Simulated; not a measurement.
## Simulated STM of Ni(322)

What would an STM show on Ni(322) at several biases?

Program: an electronic-structure code. Level of theory: plane-wave DFT, PBEsol, built-in PAW, in the first sound run; inputs show where later runs differ. Results are calculated unless marked as measured.

## Step 1: Set-up

The cell holds 22 atoms: 22 Ni. Cell: a = 2.489 Å, b = 10.262 Å, c = 25.964 Å, α = 90.0°, β = 90.0°, γ = 90.0°. Vacuum lies along c.

## Step 2: Relaxation

The structure is relaxed first, because levels and dipoles at a surface follow the positions of the outer atoms.

Contents of input.yaml:

```yaml
crystal:
  lattice:
    - [2.48901587, 0.0, 0.0]
    - [0.0, 10.26247533, 0.0]
    - [0.0, 0.0, 25.9641167013]
  atoms:
    - { symbol: Ni, position: [0.5, 0.38235294, 0.3273748958], spin: 0.7 }
    - { symbol: Ni, position: [0.0, 0.17647059, 0.3438153819], spin: 0.7 }
    - { symbol: Ni, position: [0.5, 0.97058824, 0.360255868], spin: 0.7 }
    - { symbol: Ni, position: [0.0, 0.76470588, 0.3766963542], spin: 0.7 }
    - { symbol: Ni, position: [0.5, 0.55882353, 0.3931368403], spin: 0.7 }
    - { symbol: Ni, position: [0.0, 0.35294118, 0.4095773264], spin: 0.7 }
    - { symbol: Ni, position: [0.5, 0.14705882, 0.4260178125], spin: 0.7 }
    - { symbol: Ni, position: [0.0, 0.94117647, 0.4424582986], spin: 0.7 }
    - { symbol: Ni, position: [0.5, 0.73529412, 0.4588987847], spin: 0.7 }
    - { symbol: Ni, position: [0.0, 0.52941176, 0.4753392708], spin: 0.7 }
    - { symbol: Ni, position: [0.5, 0.32352941, 0.4917797569], spin: 0.7 }
    - { symbol: Ni, position: [0.0, 0.11764706, 0.5082202431], spin: 0.7 }
    - { symbol: Ni, position: [0.5, 0.91176471, 0.5246607292], spin: 0.7 }
    - { symbol: Ni, position: [0.0, 0.70588235, 0.5411012153], spin: 0.7 }
    - { symbol: Ni, position: [0.5, 0.5, 0.5575417014], spin: 0.7 }
    - { symbol: Ni, position: [0.0, 0.29411765, 0.5739821875], spin: 0.7 }
    - { symbol: Ni, position: [0.5, 0.08823529, 0.5904226736], spin: 0.7 }
    - { symbol: Ni, position: [0.0, 0.88235294, 0.6068631597], spin: 0.7 }
    - { symbol: Ni, position: [0.5, 0.67647059, 0.6233036458], spin: 0.7 }
    - { symbol: Ni, position: [0.0, 0.47058824, 0.639744132], spin: 0.7 }
    - { symbol: Ni, position: [0.5, 0.26470588, 0.6561846181], spin: 0.7 }
    - { symbol: Ni, position: [0.0, 0.05882353, 0.6726251042], spin: 0.7 }
magnetization:
  spin_polarized: true
kpoints:
  mp_grid: { grid: [11, 3, 1] }
hamiltonian:
  xc: pbesol
scf:
  occupations: { method: fermi_dirac, width: 0.1 }
  convergence: { dr2_threshold: 1.0e-08 }
efield:
  axis: 3
  dipole_correction: true
  ramp_position: 0.97
  ramp_width: 0.06
relax:
  f_tol: 0.015
  max_steps: 90
  constraints: [{ sites: [0, 1, 2, 3, 4, 5, 6] }]
output:
  write_potential: true
  write_density: true
  volumetric_format: npy
```

The run is started by

```
$ dft run input.yaml --threads 4 --pin off --max-ram 12288MiB --backend cpu --events-out ev --progress --plain --runs-dir out
```

Numbers of over 12 decimals in the logs are rounded to 6 here.

The program printed:

```text
Engine: dft, aarch64-unknown-linux-gnu
Pseudopotentials: kind: paw
Pseudopotential: Ni, paw, valence charge 18, recommended cutoff 420 eV (normal), Ni.paw
Functional definition: PBEsol
  exchange = pbesol_x
  correlation = pbesol_c
Crystal: 22 atoms, lattice volume = 663.213 Å³
Basis set: ecut = 420 eV, 12917 PW (Γ), exchange–correlation on 36×144×360 points (8 copies of the dense FFT grid, shifted against one another)
Bands: 247, of which v1, the nominal top of the filled ones, is band 198 counted from 1 (197 counted from 0)
Symmetry: 2 space group operations
k-points: 12 of 33 (time reversal used)
Non-local potential: Ni, projectors of the file, l = 0: 3, l = 1: 2, l = 2: 3, l = 3: 1
PAW form: soft (Blöchl's): semilocal exchange-correlation on the pseudo side does not see the compensation charge
PAW frozen core: Ni, regenerated for the run's functional, and the local potential with it (the file was generated under x = pbe(κ = 0.804, μ = 0.219515), c = pbe(β = 0.066725))
PAW one-centre angular grid: Ni, 590 points (default); XC on 64 Gauss nodes
Initial density: superposition of atomic densities (neutral atoms: chi_scale 0, normalization atom)
Starting moments: Σ|m| = 15.4 μB on 22 of 22 sites
Initial wavefunctions: pseudopotential atomic-orbital guess
Functional: x = pbesol(κ = 0.804, μ = 0.123457), c = pbesol(β = 0.046)
SCF iter   1: F=—  HF=-127683.475891 eV  |F-HF|=—  |Δ(HF+E_count)|=         —  Δρ=3.55e-2 (↑1.29e-2 ↓3.55e-2)  dr2=2.08e1  dr2_m=1.43e0  M=16.397 μB ∫|m|=17.192 μB  β_m=1.00  ethr=3.10e-3  p=0.000 e·Å  D=1.86e-13 V/Å  ΔV_dip=-0.00 eV  dr2_dipole=4.59e-8  V_vac-E_F(+/−)=7.29/7.29 eV  ⟨swp⟩=8.4  Hψ=28076  notcnv=0  defer=484
Mixer restart at iter 1: flushing history
efield: sawtooth ramp at fractional position 0.9700 (set: `efield.ramp_position`, or a place that a band, a saddle search or an elastic batch's reference lends), width 0.0600; the density the first Hamiltonian is built on has a dipole p = 0.000 e·Å; the dipole correction subtracts the counter field D = 1.86e-13 V/Å, which shifts the + side's vacuum level by -0.00 eV against the − side's; the planar-averaged density in the ramp window peaks in size at 1.9e-6 e/Å³
preconditioner: auto → LDOS  [metal: Δε(μ)=0.004 eV  Ē_g=7.134 eV  σ=0.100 eV  W_gap=0.01  n_scr=140 (ndim 8)  ℏωp=21.4 eV  f_vac=0.581  D(μ)=43.26/eV (n_scr^D=472)]
spin=Collinear: LDOS preconditioning applied to the charge; magnetization (m = ρ↑ − ρ↓) channel mixes plain (no charge-response kernel on spin).
SCF iter   2: F=—  HF=-127683.291278 eV  |F-HF|=—  |Δ(HF+E_count)|=   1.85e-1  Δρ=1.55e-2 (↑1.55e-2 ↓1.26e-2)  dr2=3.93e0  dr2_m=2.56e-2  M=16.102 μB ∫|m|=17.556 μB  β_m=0.30  ethr=3.10e-3  p=-0.000 e·Å  D=-2.28e-5 V/Å  ΔV_dip=0.00 eV  dr2_dipole=9.89e-6  V_vac-E_F(+/−)=6.35/6.35 eV  ⟨swp⟩=2.4  Hψ=9936  notcnv=0  defer=577
density mixer auto → msr1: a metal under ldos (density of states about μ 3.87 of a free-electron gas's, 140 screened modes)
SCF iter   3: F=—  HF=-127690.211321 eV  |F-HF|=—  |Δ(HF+E_count)|=    6.92e0  Δρ=6.92e-3 (↑6.92e-3 ↓5.01e-3)  dr2=8.74e-1  dr2_m=3.41e-2  M=16.114 μB ∫|m|=17.600 μB  β_m=0.46  ethr=9.93e-4  p=-0.000 e·Å  D=-4.15e-5 V/Å  ΔV_dip=0.00 eV  dr2_dipole=1.57e-5  V_vac-E_F(+/−)=5.96/5.96 eV  ⟨swp⟩=2.8  Hψ=9987  notcnv=0  defer=583
SCF iter   4: F=—  HF=-127698.898375 eV  |F-HF|=—  |Δ(HF+E_count)|=    8.69e0  Δρ=6.56e-3 (↑5.45e-3 ↓6.56e-3)  dr2=6.08e-1  dr2_m=1.00e-2  M=15.662 μB ∫|m|=17.500 μB  β_m=0.73  ethr=2.21e-4  p=-0.000 e·Å  D=-6.39e-5 V/Å  ΔV_dip=0.00 eV  dr2_dipole=1.05e-4  V_vac-E_F(+/−)=5.33/5.33 eV  ⟨swp⟩=2.8  Hψ=11664  notcnv=0  defer=585
SCF iter   5: F=—  HF=-127701.300765 eV  |F-HF|=—  |Δ(HF+E_count)|=    2.40e0  Δρ=4.27e-3 (↑2.39e-3 ↓4.27e-3)  dr2=2.03e-1  dr2_m=1.07e-2  M=15.061 μB ∫|m|=17.086 μB  β_m=0.73  ethr=1.54e-4  p=0.001 e·Å  D=2.00e-4 V/Å  ΔV_dip=-0.01 eV  dr2_dipole=1.12e-4  V_vac-E_F(+/−)=5.05/5.06 eV  ⟨swp⟩=2.1  Hψ=10758  notcnv=0  defer=596
SCF iter   6: F=—  HF=-127701.318121 eV  |F-HF|=—  |Δ(HF+E_count)|=         —  Δρ=4.24e-3 (↑1.43e-3 ↓4.24e-3)  dr2=8.79e-2  dr2_m=3.44e-2  M=14.623 μB ∫|m|=16.614 μB  β_m=0.73  ethr=5.13e-5  p=-0.000 e·Å  D=-8.23e-5 V/Å  ΔV_dip=0.00 eV  dr2_dipole=2.93e-5  V_vac-E_F(+/−)=5.06/5.06 eV  ⟨swp⟩=2.0  Hψ=9518  notcnv=0  defer=621
SCF iter   7: F=—  HF=-127701.292546 eV  |F-HF|=—  |Δ(HF+E_count)|=   2.56e-2  Δρ=2.57e-3 (↑1.30e-3 ↓2.57e-3)  dr2=5.65e-2  dr2_m=3.63e-3  M=14.643 μB ∫|m|=16.605 μB  β_m=0.73  ethr=2.22e-5  p=0.000 e·Å  D=1.08e-4 V/Å  ΔV_dip=-0.00 eV  dr2_dipole=3.93e-5  V_vac-E_F(+/−)=5.02/5.02 eV  ⟨swp⟩=2.0  Hψ=8809  notcnv=0  defer=602
SCF iter   8: F=—  HF=-127701.311891 eV  |F-HF|=—  |Δ(HF+E_count)|=   1.93e-2  Δρ=1.35e-3 (↑1.13e-3 ↓1.35e-3)  dr2=2.47e-2  dr2_m=3.03e-4  M=14.607 μB ∫|m|=16.573 μB  β_m=0.57  ethr=1.43e-5  p=-0.001 e·Å  D=-1.86e-4 V/Å  ΔV_dip=0.00 eV  dr2_dipole=2.41e-4  V_vac-E_F(+/−)=4.99/4.98 eV  ⟨swp⟩=2.2  Hψ=10305  notcnv=0  defer=620
SCF iter   9: F=—  HF=-127701.304635 eV  |F-HF|=—  |Δ(HF+E_count)|=   7.26e-3  Δρ=2.74e-4 (↑2.00e-4 ↓2.74e-4)  dr2=9.49e-4  dr2_m=6.98e-5  M=14.593 μB ∫|m|=16.557 μB  β_m=0.56  ethr=6.25e-6  p=0.000 e·Å  D=3.56e-5 V/Å  ΔV_dip=-0.00 eV  dr2_dipole=5.95e-6  V_vac-E_F(+/−)=4.98/4.98 eV  ⟨swp⟩=2.4  Hψ=10757  notcnv=0  defer=616
SCF iter  10: F=—  HF=-127701.304965 eV  |F-HF|=—  |Δ(HF+E_count)|=   3.30e-4  Δρ=1.14e-4 (↑7.11e-5 ↓1.14e-4)  dr2=1.20e-4  dr2_m=2.45e-5  M=14.582 μB ∫|m|=16.551 μB  β_m=0.58  ethr=2.40e-7  p=-0.000 e·Å  D=-1.18e-5 V/Å  ΔV_dip=0.00 eV  dr2_dipole=3.59e-9  V_vac-E_F(+/−)=4.97/4.97 eV  ⟨swp⟩=2.7  Hψ=10681  notcnv=0  defer=617
SCF iter  11: F=—  HF=-127701.304940 eV  |F-HF|=—  |Δ(HF+E_count)|=   2.52e-5  Δρ=7.43e-5 (↑6.08e-5 ↓7.43e-5)  dr2=5.57e-5  dr2_m=7.63e-6  M=14.578 μB ∫|m|=16.550 μB  β_m=0.59  ethr=3.03e-8  p=0.000 e·Å  D=1.27e-5 V/Å  ΔV_dip=-0.00 eV  dr2_dipole=3.64e-7  V_vac-E_F(+/−)=4.97/4.97 eV  ⟨swp⟩=2.1  Hψ=10268  notcnv=0  defer=619
SCF iter  12: F=—  HF=-127701.304977 eV  |F-HF|=—  |Δ(HF+E_count)|=   3.72e-5  Δρ=2.60e-5 (↑2.55e-5 ↓2.60e-5)  dr2=7.49e-6  dr2_m=2.34e-6  M=14.580 μB ∫|m|=16.553 μB  β_m=0.53  ethr=1.41e-8  p=-0.000 e·Å  D=-4.39e-6 V/Å  ΔV_dip=0.00 eV  dr2_dipole=2.48e-7  V_vac-E_F(+/−)=4.96/4.96 eV  ⟨swp⟩=2.1  Hψ=9836  notcnv=0  defer=617
[...]
SCF iter  10: F=—  HF=-127701.596476 eV  |F-HF|=—  |Δ(HF+E_count)|=   6.98e-9  Δρ=1.12e-6 (↑1.12e-6 ↓1.12e-6)  dr2=8.74e-9  dr2_m=5.20e-9  M=14.409 μB ∫|m|=16.312 μB  β_m=0.58  ethr=3.95e-11  p=-0.007 e·Å  D=-1.83e-3 V/Å  ΔV_dip=0.05 eV  dr2_dipole=9.55e-10  V_vac-E_F(+/−)=5.00/4.95 eV  ⟨swp⟩=2.5  Hψ=10819  notcnv=0  defer=627
SCF iter  11: F=—  HF=-127701.596476 eV  |F-HF|=—  |Δ(HF+E_count)|=   1.34e-8  Δρ=6.51e-7 (↑4.89e-7 ↓6.51e-7)  dr2=5.10e-9  dr2_m=4.87e-10  M=14.409 μB ∫|m|=16.312 μB  β_m=0.49  ethr=2.21e-12  p=-0.007 e·Å  D=-1.83e-3 V/Å  ΔV_dip=0.05 eV  dr2_dipole=1.35e-10  V_vac-E_F(+/−)=5.00/4.95 eV  ⟨swp⟩=2.9  Hψ=12587  notcnv=0  defer=627
SCF iter  12: F=—  HF=-127701.596476 eV  |F-HF|=—  |Δ(HF+E_count)|=   2.17e-9  Δρ=2.28e-7 (↑2.28e-7 ↓1.63e-7)  dr2=2.75e-10  dr2_m=1.64e-10  M=14.409 μB ∫|m|=16.312 μB  β_m=0.57  ethr=1.29e-12  p=-0.007 e·Å  D=-1.83e-3 V/Å  ΔV_dip=0.05 eV  dr2_dipole=6.10e-13  V_vac-E_F(+/−)=5.00/4.95 eV  ⟨swp⟩=2.2  Hψ=9591  notcnv=0  defer=627
SCF iter  13: F=-127701.596476 eV  HF=-127701.596476 eV  |F-HF|=7.51e-9  |Δ(HF+E_count)|=   3.54e-9  Δρ=7.99e-7 (↑1.08e-7 ↓7.99e-7)  dr2=9.21e-9  dr2_m=7.83e-10  M=14.409 μB ∫|m|=16.312 μB  ethr=1.00e-12  p=-0.007 e·Å  D=-1.83e-3 V/Å  ΔV_dip=0.05 eV  dr2_dipole=1.19e-9  V_vac-E_F(+/−)=5.00/4.95 eV  ⟨swp⟩=6.5  Hψ=33131  notcnv=0
SCF 4 converged in 13 iterations: F = -127701.596476 eV  dr2 = 9.21e-9
relax step   4: F+E_penalty+E_count = -127701.59647637 eV  Δ(F+E_penalty+E_count) = -4.537e-4 eV  max|allowed force component| = 9.056e-3 eV/Å  Δτ_max = 0.0146 Å  (13 SCF iters, accepted)
NSCF: frozen V_eff on 12 k-points
the band table was solved once a step of the walk had ended and its energy, with any forces and stress, was formed, with the checks that follow a solve (26811 applications of the Hamiltonian). They found nothing against the state; the energy, forces and stress were not computed again (output.eigenvalues in the input reference)
WARN: The output density's exchange-correlation potential varies sharply where the density is thin. Do not read a vacuum level from v_tot or v_xc, or from such a field of the output density. On a cell that repeats whose density bears no net charge and no dipole along the vacuum's axis use v_es (v_loc + v_h of the components); under efield.dipole_correction with no amplitude use v_es + v_field, which holds any externa [...]
SCF converged after 13 iterations
Magnetization: 14.4089 μB (205.2044 up, 190.7956 down)
Absolute magnetization: 16.3282 μB (∫|ρ↑−ρ↓|, with the PAW one-centre terms)
Spin contamination: 0.1814 ħ² per cell (⟨S²⟩ above its minimum at these occupations)
Per-site moments (μB) at R_I (Å): [(0.756772, 1.026719), (0.723672, 1.026719), (0.710101, 1.006410), (0.707515, 1.003611), (0.686253, 1.002906), (0.665279, 1.000598), (0.681963, 0.995094), (0.700256, 1.006410), (0.672626, 1.003611), (0.672399, 1.002906), (0.655702, 1.000578), (0.653084, 0.995094), (0.676020, 1.003237), (0.673272, 0.997954), (0.695336, 0.995467), (0.683574, 0.993386), (0.667720, 0.969778), (0.683199, 1.013478), (0.701411, 0.997954), (0.701750, 0.995467), (0.713348, 0.993235), (0.741410, 0.969778)]
Free energy (F): -127701.596476 eV
Harris-Foulkes:  -127701.596476 eV  (|F-HF|=7.51e-9)
Internal energy: -127700.332634 eV  (E = F + TS)
E sigma→0 (E₀):  -127700.964555 eV
Entropy (-TS):   -1.263843 eV (-57.447 meV/atom)
Fermi energy:    3.355917 eV
Dipole field:    D = -0.001855 V/Å  (p = -0.006798 e·Å, saw-weighted, corrected)
Work function:   Φ+ = 5.0022 eV   Φ− = 4.9540 eV
Levels:          The Fermi level and band energies are counted from a zero that moves with the ramp; work functions are not
--- Per-component energies (eV) ---
  E_band       = -12051.293614
  E_kinetic    = 6207.216259
  E_local      = -1088634.615660  (includes V_loc(G=0)·N_el)
  E_nonlocal   = 14025.540078
  E_hartree    = 535138.200540
  E_xc         = -1844.636487
  E_vxc        = -2386.600533  (∫ρ·V_xc dr)
  E_paw        = -35101.894816  (= ΣΔE_a)
  E_vpaw       = -11539.198232  (= ΣTr[D̂ρ^β])
  E_aug_tail   = 0.011434  (compensation charges beyond the density's cutoff)
  E_efield     = 0.000006  (sawtooth field / dipole correction)
  E_vefield    = -0.067964  (∫n·V_field dr)
  E_ewald      = 442505.505658
  E_core_change = 4.340355  (= ΣΔE_core)
  E_smearing   = -1.263843  (= −TS)
  E_closure    = 0.000000  (closes the sum)
  Σ components = -127701.596476   (vs F -127701.596476, Δ=0.00e0)
--- Forces (eV/Å), atoms counted from 1 ---
  atom   1  Ni     0.00000000    -0.39867829     0.94251927
  atom   2  Ni     0.00000000     0.18229795     0.37706410
  atom   3  Ni     0.00000000     0.14439199     0.21621290
  atom   4  Ni     0.00000000     0.05131220     0.10705921
  atom   5  Ni     0.00000000    -0.03807968    -0.42820873
  atom   6  Ni     0.00000000     0.10369646    -0.67252874
  atom   7  Ni     0.00000000    -0.05052149    -0.53989119
  atom   8  Ni     0.00000000     0.00130556     0.00059767
  atom   9  Ni     0.00000000    -0.00171875     0.00109112
  atom  10  Ni     0.00000000     0.00102593    -0.00063272
  atom  11  Ni     0.00000000     0.00017053    -0.00089704
  atom  12  Ni     0.00000000     0.00139949     0.00004683
  atom  13  Ni     0.00000000    -0.00201554    -0.00239211
  atom  14  Ni     0.00000000     0.00571941     0.00265585
  atom  15  Ni     0.00000000    -0.00374429     0.00320257
  atom  16  Ni     0.00000000     0.00670969    -0.00081435
  atom  17  Ni     0.00000000    -0.00160092     0.00905587
  atom  18  Ni     0.00000000    -0.00609439    -0.00292993
  atom  19  Ni     0.00000000     0.00128370    -0.00149287
  atom  20  Ni     0.00000000     0.00132911    -0.00052050
  atom  21  Ni     0.00000000    -0.00451953    -0.00701815
  atom  22  Ni     0.00000000     0.00632182    -0.00213892
  max |Σ_I F_I| component: 4.01e-5 eV/Å
--- Band table (eV; the first three rows and the last of 24) ---
  k-point 0 ↑: bands = [... 194 lower, 2.6127, 2.6391, 2.6688, 2.6862, 2.7145, 2.7361, 2.7590, 2.7781, ... 45 higher]
  k-point 1 ↑: bands = [... 194 lower, 2.6268, 2.6419, 2.6450, 2.6573, 2.6873, 2.7237, 2.7283, 2.7595, ... 45 higher]
  k-point 2 ↑: bands = [... 194 lower, 2.5953, 2.6163, 2.6472, 2.6619, 2.6866, 2.7015, 2.7027, 2.7119, ... 45 higher]
  k-point 11 ↓: bands = [... 194 lower, 3.6519, 3.6719, 3.7286, 3.7580, 3.9635, 4.2202, 4.3934, 4.4518, ... 45 higher]
--- Relaxed structure (4 steps of the walk, 4 accepted, 0 SCFs on fresh bases) ---
  F+E_penalty+E_count = -127701.59647637 eV   max|allowed force component| = 9.056e-3 eV/Å
  atoms:
    - { symbol: Ni, position: [0.5, 0.382353, 0.327375] }
    - { symbol: Ni, position: [0.0, 0.176471, 0.343815] }
    - { symbol: Ni, position: [0.5, 0.970588, 0.360255868] }
    - { symbol: Ni, position: [0.0, 0.764706, 0.376696] }
    - { symbol: Ni, position: [0.5, 0.558824, 0.3931368403] }
    - { symbol: Ni, position: [0.0, 0.352941, 0.4095773264] }
    - { symbol: Ni, position: [0.5, 0.147059, 0.4260178125] }
    - { symbol: Ni, position: [0.0, 0.940786, 0.440216] }
    - { symbol: Ni, position: [0.5, 0.735454, 0.456381] }
    - { symbol: Ni, position: [0.0, 0.530252, 0.472783] }
    - { symbol: Ni, position: [0.5, 0.324541, 0.488980] }
    - { symbol: Ni, position: [0.0, 0.118284, 0.504794] }
    - { symbol: Ni, position: [0.5, 0.912763, 0.521353] }
    - { symbol: Ni, position: [0.0, 0.708879, 0.536814] }
    - { symbol: Ni, position: [0.5, 0.502935, 0.552663] }
    - { symbol: Ni, position: [0.0, 0.296686, 0.568410] }
    - { symbol: Ni, position: [0.5, 0.088952, 0.584000] }
    - { symbol: Ni, position: [0.0, 0.884278, 0.603112] }
    - { symbol: Ni, position: [0.5, 0.679145, 0.615849] }
    - { symbol: Ni, position: [0.0, 0.474714, 0.631511] }
    - { symbol: Ni, position: [0.5, 0.272418, 0.647235] }
    - { symbol: Ni, position: [0.0, 0.074431, 0.660605] }
```

Elapsed: 19 min, on 4 threads of Arm Neoverse V2, shared host; peak memory 4.6 GiB.

Step by step:

```
step  energy less that of the first step (eV)  largest force component (eV/Å)
   1                                   0.0000                          0.9734
   2                                  -0.1948                          0.5848
   3                                  -0.2910                          0.0268
   4                                  -0.2915                          0.0091
```

Forces are held to the 2 operations that the run works with; a distortion that breaks them can't arise in this run.

The atoms that moved most (Å):

```csv
atom,dx,dy,dz,length
Ni22,0.000,0.160,-0.312,0.351
Ni21,0.000,0.079,-0.232,0.245
Ni20,0.000,0.042,-0.214,0.218
Ni19,0.000,0.027,-0.194,0.195
Ni17,0.000,0.007,-0.167,0.167
Ni16,0.000,0.026,-0.145,0.147
Ni15,0.000,0.030,-0.127,0.130
Ni14,0.000,0.031,-0.111,0.115
```

This step gave:

| Item | Value |
| --- | --- |
| energy at zero smearing | -127700.9646 eV |
| total moment | 14.41 μB |
| work function, upper face | 5.002 eV |
| work function, lower face | 4.954 eV |
| dipole along the normal | -0.006798 e·Å |
| step between the vacuum levels | 0.04816 eV |

Site moment by atom:

| atom | site moment (μB) |
| --- | --- |
| Ni1 | 0.757 |
| Ni2 | 0.724 |
| Ni3 | 0.710 |
| Ni4 | 0.708 |
| Ni5 | 0.686 |
| Ni6 | 0.665 |
| Ni7 | 0.682 |
| Ni8 | 0.700 |
| Ni9 | 0.673 |
| Ni10 | 0.672 |
| Ni11 | 0.656 |
| Ni12 | 0.653 |
| Ni13 | 0.676 |
| Ni14 | 0.673 |
| Ni15 | 0.695 |
| Ni16 | 0.684 |
| Ni17 | 0.668 |
| Ni18 | 0.683 |
| Ni19 | 0.701 |
| Ni20 | 0.702 |
| Ni21 | 0.713 |
| Ni22 | 0.741 |

The relaxation took 4 steps and lowered the energy by 0.29 eV; the largest force on the free atoms ends at 0.0091 eV/Å.

The work function of the upper face is 5.00 eV.

(Continued in part 2 of 3.)

[Logs are printed without paths, hosts, clocks, repeated set-up lines and the standing remarks that a program may print on its own settings, such as how far it seeks lower states.]

[Hosts, paths, dates, database ids (printed as entryN), source tags and the programs' standing remarks are cut or masked in the printed files.]
